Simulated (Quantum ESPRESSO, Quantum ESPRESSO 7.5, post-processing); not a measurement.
# 1T-CaF2, 1 layer: vacuum convergence

Wanted: the cheapest sound input for 1T-CaF2, 1 layer, from a series that sets result against time.

Program: Quantum ESPRESSO 7.5. Level of theory: plane-wave DFT, PBE, GBRV ultrasoft pseudopotentials. Results are calculated unless marked as measured.

Most raw output is cut from this account.

## 1. Starting point

The cell holds 3 atoms: 2 F and 1 Ca. Cell: a = 3.580 Å, b = 3.580 Å, c = 25.838 Å, α = 90.0°, β = 90.0°, γ = 120.0°. It derives from CaF2. Vacuum lies along c.

This sheet is a model structure: its symmetry is held, and its stability is not tested here.

## 2. SCF with pw.x: 24 Å of vacuum

The first run is the reference of the series.

Contents of c0.in:

```
&control
  prefix = 'c0'
  outdir = './out'
  pseudo_dir = './pseudo'
  calculation = 'scf'
  tprnfor = .true.
/
&system
  ibrav = 0
  nat = 3
  ntyp = 2
  ecutwfc = 40
  ecutrho = 200
  occupations = 'smearing'
  smearing = 'fd'
  degauss = 0.004
/
&electrons
  conv_thr = 1e-07
  mixing_beta = 0.4
  electron_maxstep = 120
  mixing_mode = 'local-TF'
/
ATOMIC_SPECIES
  F   18.9984  f_pbe_v1.4.uspp.F.UPF
  Ca  40.0780  ca_pbe_v1.uspp.F.UPF
CELL_PARAMETERS angstrom
  3.58000000000000 0.00000000000000 0.00000000000000
  -1.79000000000000 3.10037094554829 0.00000000000000
  0.00000000000000 0.00000000000000 25.83794522950676
ATOMIC_POSITIONS crystal
  F   0.666666666667 0.333333333333 0.464433216086
  Ca  0.000000000000 0.000000000000 0.500000000000
  F   0.333333333333 0.666666666667 0.535566783914
K_POINTS automatic
  12 12 1 0 0 0
```

Launch:

```sh
> OMP_NUM_THREADS=1 mpirun -n 4 pw.x -nk 4 -in c0.in > c0.out
```

Elapsed: 34 s, on 4 MPI ranks of Arm Neoverse V1, shared host; peak memory 0.47 GiB; 2.3 min of CPU time.

Numbers from this step:

```
free energy                          : -2349.4008 eV
Fermi energy                         : -1.490 eV
valence top, on the run's zero       : -7.047 eV
conduction bottom, on the run's zero : 0.06776 eV
gap by band count                    : 7.115 eV
```

The program's own clock; routines nest. Time by routine:

| routine | wall time (s) | calls |
| --- | --- | --- |
| PWSCF | 33.55 | 1 |
| electrons | 32.29 | 1 |
| c_bands | 17.36 | 16 |
| cegterg | 16.12 | 80 |
| h_psi | 13.46 | 571 |
| fftw | 13.37 | 8704 |
| vloc_psi | 12.28 | 571 |
| mix_rho | 7.9 | 16 |
| ffts | 5.3 | 1878 |
| sum_band | 4.2 | 16 |
| newd | 1.62 | 17 |
| v_of_rho | 1.23 | 17 |
| init_run | 0.85 | 1 |
| calbec | 0.74 | 671 |

The run needed 16 iterations to bring the estimated error under 1e-07 Ry; the largest force on any atom, held or free, is 0.31 eV/Å.

## 3. Electrostatic potential

The vacuum level is read from the electrostatic potential (plot_num = 11), averaged over planes.

Contents of c0.pot.in:

```
&inputpp
  prefix = 'c0'
  outdir = './out'
  filplot = 'c0.pot.dat'
  plot_num = 11
/
```

Launch:

```sh
> OMP_NUM_THREADS=1 mpirun -n 4 pp.x -in c0.pot.in > c0.pot.out
```

Wall time 0.96 s (4 MPI ranks); peak memory 0.11 GiB; 3.5 s of CPU time.

Read from the output:

```
potential in the middle of the vacuum, over the valence top : 8.726 eV
```

Electrostatic potential energy of an electron; zero at the highest filled level of the SCF mesh. The potential energy, planar mean by z:

z (Å), potential energy, planar mean (eV) and a bar from the least value:
```
        0       8.73 ##############################
        1       8.73 ##############################
        2       8.73 ##############################
        3       8.73 ##############################
        4       8.73 ##############################
        5       8.73 ##############################
        6       8.73 ##############################
        7       8.73 ##############################
        8       8.73 ##############################
        9       8.72 ##############################
       10       8.71 ##############################
       11       8.27 #############################
       12      -1.67 ###########
       13      -7.94 
       14       0.23 ###############
       15       8.47 ##############################
       16       8.72 ##############################
       17       8.72 ##############################
       18       8.73 ##############################
       19       8.73 ##############################
       20       8.73 ##############################
       21       8.73 ##############################
       22       8.73 ##############################
       23       8.73 ##############################
       24       8.73 ##############################
       25       8.73 ##############################
```

Inside the slab this potential holds the local part of the pseudopotentials, which can be repulsive at the nuclei; only its value in the vacuum has a meaning of its own.

## 4. SCF with pw.x: 18 Å of vacuum

c2.in, as its differences from the input of step 2:

```diff
@@ -1,3 +1,3 @@
 &control
-  prefix = 'c0'
+  prefix = 'c2'
   outdir = './out'
@@ -29,7 +29,7 @@
   -1.79000000000000 3.10037094554829 0.00000000000000
-  0.00000000000000 0.00000000000000 25.83794522950676
+  0.00000000000000 0.00000000000000 19.83794522950676
 ATOMIC_POSITIONS crystal
-  F   0.666666666667 0.333333333333 0.464433216086
+  F   0.666666666667 0.333333333333 0.453676018150
   Ca  0.000000000000 0.000000000000 0.500000000000
-  F   0.333333333333 0.666666666667 0.535566783914
+  F   0.333333333333 0.666666666667 0.546323981850
 K_POINTS automatic
```

Launch:

```sh
> OMP_NUM_THREADS=1 mpirun -n 4 pw.x -nk 4 -in c2.in > c2.out
```

Wall time 22 s (4 MPI ranks); peak memory 0.52 GiB.

Read from the output:

* Fermi energy: -0.9828 eV
* valence top, on the run's zero: -6.539 eV
* conduction bottom, on the run's zero: 0.5735 eV
* gap by band count: 7.112 eV

The program's own clock; routines nest. Time by routine:

| routine | wall time (s) | calls |
| --- | --- | --- |
| PWSCF | 21.65 | 1 |
| electrons | 20.59 | 1 |
| c_bands | 11.42 | 14 |
| cegterg | 10.3 | 70 |
| h_psi | 8.62 | 464 |
| fftw | 8.58 | 7474 |
| vloc_psi | 7.86 | 464 |
| mix_rho | 4.42 | 14 |
| ffts | 2.82 | 1518 |
| sum_band | 2.78 | 14 |
| newd | 1.13 | 15 |
| v_of_rho | 0.89 | 15 |
| init_run | 0.72 | 1 |
| calbec | 0.49 | 554 |

## 5. Potential by pp.x

Contents of c2.pot.in:

```
&inputpp
  prefix = 'c2'
  outdir = './out'
  filplot = 'c2.pot.dat'
  plot_num = 11
/
```

Launch:

```sh
> OMP_NUM_THREADS=1 mpirun -n 4 pp.x -in c2.pot.in > c2.pot.out
```

The job ended after 0.91 s (4 MPI ranks; peak memory 0.1 GiB).

Read from the output:

- potential in the middle of the vacuum, over the valence top: 8.724 eV

Counted from each run's own zero (the valence top), the vacuum level differs from the first run's by -1 meV.

## 6. SCF with pw.x: 14 Å of vacuum

c4.in, as its differences from the input of step 4:

```diff
@@ -1,3 +1,3 @@
 &control
-  prefix = 'c2'
+  prefix = 'c4'
   outdir = './out'
@@ -29,7 +29,7 @@
   -1.79000000000000 3.10037094554829 0.00000000000000
-  0.00000000000000 0.00000000000000 19.83794522950676
+  0.00000000000000 0.00000000000000 15.83794522950676
 ATOMIC_POSITIONS crystal
-  F   0.666666666667 0.333333333333 0.453676018150
+  F   0.666666666667 0.333333333333 0.441976525273
   Ca  0.000000000000 0.000000000000 0.500000000000
-  F   0.333333333333 0.666666666667 0.546323981850
+  F   0.333333333333 0.666666666667 0.558023474727
 K_POINTS automatic
```

Launch:

```sh
> OMP_NUM_THREADS=1 mpirun -n 4 pw.x -nk 4 -in c4.in > c4.out
```

Elapsed: 18 s, on 4 MPI ranks; peak memory 0.38 GiB; 70 s of CPU time.

Numbers from this step:

```
Fermi energy                         : -0.4304 eV
valence top, on the run's zero       : -5.986 eV
conduction bottom, on the run's zero : 1.123 eV
gap by band count                    : 7.109 eV
```

The program's own clock; routines nest. Time by routine:

| routine | wall time (s) | calls |
| --- | --- | --- |
| PWSCF | 17.04 | 1 |
| electrons | 16.15 | 1 |
| c_bands | 8.86 | 14 |
| cegterg | 7.92 | 70 |
| h_psi | 6.63 | 417 |
| fftw | 6.57 | 7380 |
| vloc_psi | 6.03 | 417 |
| mix_rho | 3.5 | 14 |
| ffts | 2.23 | 1488 |
| sum_band | 2.2 | 14 |
| newd | 0.94 | 15 |
| v_of_rho | 0.69 | 15 |
| init_run | 0.59 | 1 |
| calbec | 0.39 | 507 |

## 7. Electrostatic potential

Contents of c4.pot.in:

```
&inputpp
  prefix = 'c4'
  outdir = './out'
  filplot = 'c4.pot.dat'
  plot_num = 11
/
```

Launch:

```sh
> OMP_NUM_THREADS=1 mpirun -n 4 pp.x -in c4.pot.in > c4.pot.out
```

The job ended after 0.87 s (4 MPI ranks; peak memory 0.11 GiB; 3.2 s of CPU time).

Counted from each run's own zero (the valence top), the vacuum level differs from the first run's by -2 meV.

## 8. Ground state: 12 Å of vacuum

c6.in, as its differences from the input of step 6:

```diff
@@ -1,3 +1,3 @@
 &control
-  prefix = 'c4'
+  prefix = 'c6'
   outdir = './out'
@@ -29,7 +29,7 @@
   -1.79000000000000 3.10037094554829 0.00000000000000
-  0.00000000000000 0.00000000000000 15.83794522950676
+  0.00000000000000 0.00000000000000 13.83794522950676
 ATOMIC_POSITIONS crystal
-  F   0.666666666667 0.333333333333 0.441976525273
+  F   0.666666666667 0.333333333333 0.433590385024
   Ca  0.000000000000 0.000000000000 0.500000000000
-  F   0.333333333333 0.666666666667 0.558023474727
+  F   0.333333333333 0.666666666667 0.566409614976
 K_POINTS automatic
```

Launch:

```sh
> OMP_NUM_THREADS=1 mpirun -n 4 pw.x -nk 4 -in c6.in > c6.out
```

The job ended after 13 s (4 MPI ranks; peak memory 0.34 GiB).

Numbers from this step:

| Quantity | Value |
| --- | --- |
| Fermi energy | -0.0372 eV |
| valence top, on the run's zero | -5.593 eV |
| conduction bottom, on the run's zero | 1.510 eV |
| gap by band count | 7.103 eV |

The program's own clock; routines nest. Time by routine:

| routine | wall time (s) | calls |
| --- | --- | --- |
| PWSCF | 12.71 | 1 |
| electrons | 11.87 | 1 |
| c_bands | 6.46 | 12 |
| cegterg | 5.8 | 60 |
| h_psi | 4.9 | 339 |
| fftw | 4.88 | 6232 |
| vloc_psi | 4.47 | 339 |
| mix_rho | 2.57 | 12 |
| ffts | 1.66 | 1252 |
| sum_band | 1.65 | 12 |
| newd | 0.69 | 13 |
| init_run | 0.57 | 1 |
| v_of_rho | 0.54 | 13 |
| calbec | 0.29 | 419 |

## 9. Potential by pp.x

Contents of c6.pot.in:

```
&inputpp
  prefix = 'c6'
  outdir = './out'
  filplot = 'c6.pot.dat'
  plot_num = 11
/
```

Launch:

```sh
> OMP_NUM_THREADS=1 mpirun -n 4 pp.x -in c6.pot.in > c6.pot.out
```

It took 0.85 s on 4 MPI ranks; peak memory 0.11 GiB.

Read from the output:

| Quantity | Value |
| --- | --- |
| potential in the middle of the vacuum, over the valence top | 8.726 eV |

Counted from each run's own zero (the valence top), the vacuum level differs from the first run's by +0 meV.

## 10. Ground state: 10 Å of vacuum

c8.in, as its differences from the input of step 8:

```diff
@@ -1,3 +1,3 @@
 &control
-  prefix = 'c6'
+  prefix = 'c8'
   outdir = './out'
@@ -29,7 +29,7 @@
   -1.79000000000000 3.10037094554829 0.00000000000000
-  0.00000000000000 0.00000000000000 13.83794522950676
+  0.00000000000000 0.00000000000000 11.83794522950676
 ATOMIC_POSITIONS crystal
-  F   0.666666666667 0.333333333333 0.433590385024
+  F   0.666666666667 0.333333333333 0.422370597520
   Ca  0.000000000000 0.000000000000 0.500000000000
-  F   0.333333333333 0.666666666667 0.566409614976
+  F   0.333333333333 0.666666666667 0.577629402480
 K_POINTS automatic
```

Launch:

```sh
> OMP_NUM_THREADS=1 mpirun -n 4 pw.x -nk 4 -in c8.in > c8.out
```

Run time: 11 s. Hardware: 4 MPI ranks; peak memory 0.39 GiB; 44 s of CPU time.

Read from the output:

- Fermi energy: 0.4933 eV
- valence top, on the run's zero: -5.062 eV
- conduction bottom, on the run's zero: 2.016 eV
- gap by band count: 7.078 eV

The program's own clock; routines nest. Time by routine:

| routine | wall time (s) | calls |
| --- | --- | --- |
| PWSCF | 10.4 | 1 |
| electrons | 9.65 | 1 |
| c_bands | 5.66 | 12 |
| cegterg | 4.96 | 60 |
| h_psi | 4.13 | 360 |
| fftw | 4.05 | 6350 |
| vloc_psi | 3.75 | 360 |
| mix_rho | 1.99 | 12 |
| ffts | 1.24 | 1212 |
| sum_band | 1.2 | 12 |
| init_run | 0.51 | 1 |
| v_of_rho | 0.49 | 13 |
| newd | 0.36 | 13 |
| calbec | 0.25 | 440 |

## 11. Electrostatic potential

Contents of c8.pot.in:

```
&inputpp
  prefix = 'c8'
  outdir = './out'
  filplot = 'c8.pot.dat'
  plot_num = 11
/
```

Launch:

```sh
> OMP_NUM_THREADS=1 mpirun -n 4 pp.x -in c8.pot.in > c8.pot.out
```

Elapsed: 0.83 s, on 4 MPI ranks; peak memory 0.11 GiB; 3 s of CPU time.

Numbers from this step:

| Property | Result |
| --- | --- |
| potential in the middle of the vacuum, over the valence top | 8.725 eV |

Counted from each run's own zero (the valence top), the vacuum level differs from the first run's by -1 meV.

## 12. SCF with pw.x: 8 Å of vacuum

c10.in, as its differences from the input of step 10:

```diff
@@ -1,3 +1,3 @@
 &control
-  prefix = 'c8'
+  prefix = 'c10'
   outdir = './out'
@@ -29,7 +29,7 @@
   -1.79000000000000 3.10037094554829 0.00000000000000
-  0.00000000000000 0.00000000000000 11.83794522950676
+  0.00000000000000 0.00000000000000 9.83794522950676
 ATOMIC_POSITIONS crystal
-  F   0.666666666667 0.333333333333 0.422370597520
+  F   0.666666666667 0.333333333333 0.406588968193
   Ca  0.000000000000 0.000000000000 0.500000000000
-  F   0.333333333333 0.666666666667 0.577629402480
+  F   0.333333333333 0.666666666667 0.593411031807
 K_POINTS automatic
```

Launch:

```sh
> OMP_NUM_THREADS=1 mpirun -n 4 pw.x -nk 4 -in c10.in > c10.out
```

The job ended after 8.8 s (4 MPI ranks; peak memory 0.35 GiB).

Numbers from this step:

| Property | Result |
| --- | --- |
| Fermi energy | 1.239 eV |
| valence top, on the run's zero | -4.318 eV |
| conduction bottom, on the run's zero | 2.692 eV |
| gap by band count | 7.010 eV |

The program's own clock; routines nest. Time by routine:

| routine | wall time (s) | calls |
| --- | --- | --- |
| PWSCF | 8.28 | 1 |
| electrons | 7.62 | 1 |
| c_bands | 4.35 | 12 |
| cegterg | 3.88 | 60 |
| h_psi | 3.19 | 353 |
| fftw | 3.11 | 6234 |
| vloc_psi | 2.88 | 353 |
| mix_rho | 1.61 | 12 |
| ffts | 1 | 1180 |
| sum_band | 0.97 | 12 |
| init_run | 0.45 | 1 |
| v_of_rho | 0.41 | 13 |
| newd | 0.31 | 13 |
| calbec | 0.21 | 433 |

## 13. Electrostatic potential

Contents of c10.pot.in:

```
&inputpp
  prefix = 'c10'
  outdir = './out'
  filplot = 'c10.pot.dat'
  plot_num = 11
/
```

Launch:

```sh
> OMP_NUM_THREADS=1 mpirun -n 4 pp.x -in c10.pot.in > c10.pot.out
```

The job ended after 0.81 s (4 MPI ranks; peak memory 0.11 GiB; 2.9 s of CPU time).

Counted from each run's own zero (the valence top), the vacuum level differs from the first run's by -0 meV.

## 14. The series side by side

All levels:

| level | vacuum level over the valence top (eV) | its change from the first (meV) | energy from the first (meV an atom) | SCF iterations | wall time (s) | peak memory (GiB) | CPU time (s) |
| --- | --- | --- | --- | --- | --- | --- | --- |
| 24 Å of vacuum | 8.726 | 0 | 0 | 16 | 34.11 | 0.47 | 136.1 |
| 18 Å of vacuum | 8.724 | -1.316 | 0.02014 | 14 | 22.19 | 0.52 | 88.46 |
| 14 Å of vacuum | 8.724 | -1.598 | 0.008844 | 14 | 17.59 | 0.38 | 70.04 |
| 12 Å of vacuum | 8.726 | 0.225 | 0.008209 | 12 | 13.26 | 0.34 | 52.74 |
| 10 Å of vacuum | 8.725 | -0.626 | 8.16e-4 | 12 | 10.96 | 0.39 | 43.5 |
| 8 Å of vacuum | 8.725 | -0.2838 | -0.006168 | 12 | 8.84 | 0.35 | 35.02 |

## 15. What came out

* vacuum level over the valence top, 24 Å of vacuum: 8.726 eV
* cheapest step of the main series that, with all steps before it, keeps the vacuum level within 20 meV of the first: 8 Å of vacuum: -0 meV, 35 s of CPU time against 2.3 min
* setting with the largest shift of the level: 14 Å of vacuum: -2 meV

In words: The cheapest step of the main series that, with all steps before it, keeps the vacuum level within 20 meV of the first is 8 Å of vacuum: -0 meV, 35 s of CPU time against 2.3 min. Over the series the energy moves by up to 0.0201 meV an atom and the vacuum level by up to 2 meV. The level is read in the middle of the vacuum, where a short gap still holds the tails of both faces. The times come from a shared host and are rough. Peak memory is sampled during the run and can miss the peak. The geometry is as built, not relaxed.

[Logs are printed without paths, hosts, clocks, repeated set-up lines and the standing remarks that a program may print on its own settings, such as how far it seeks lower states.]

[Hosts, paths, dates, database ids (printed as entryN), source tags and the programs' standing remarks are cut or masked in the printed files.]

[Maps of the electrostatic potential energy from the unnamed code leave out the sawtooth potential of an applied field or a dipole correction, so their vacuum need not be flat; planar profiles and work functions include it.]
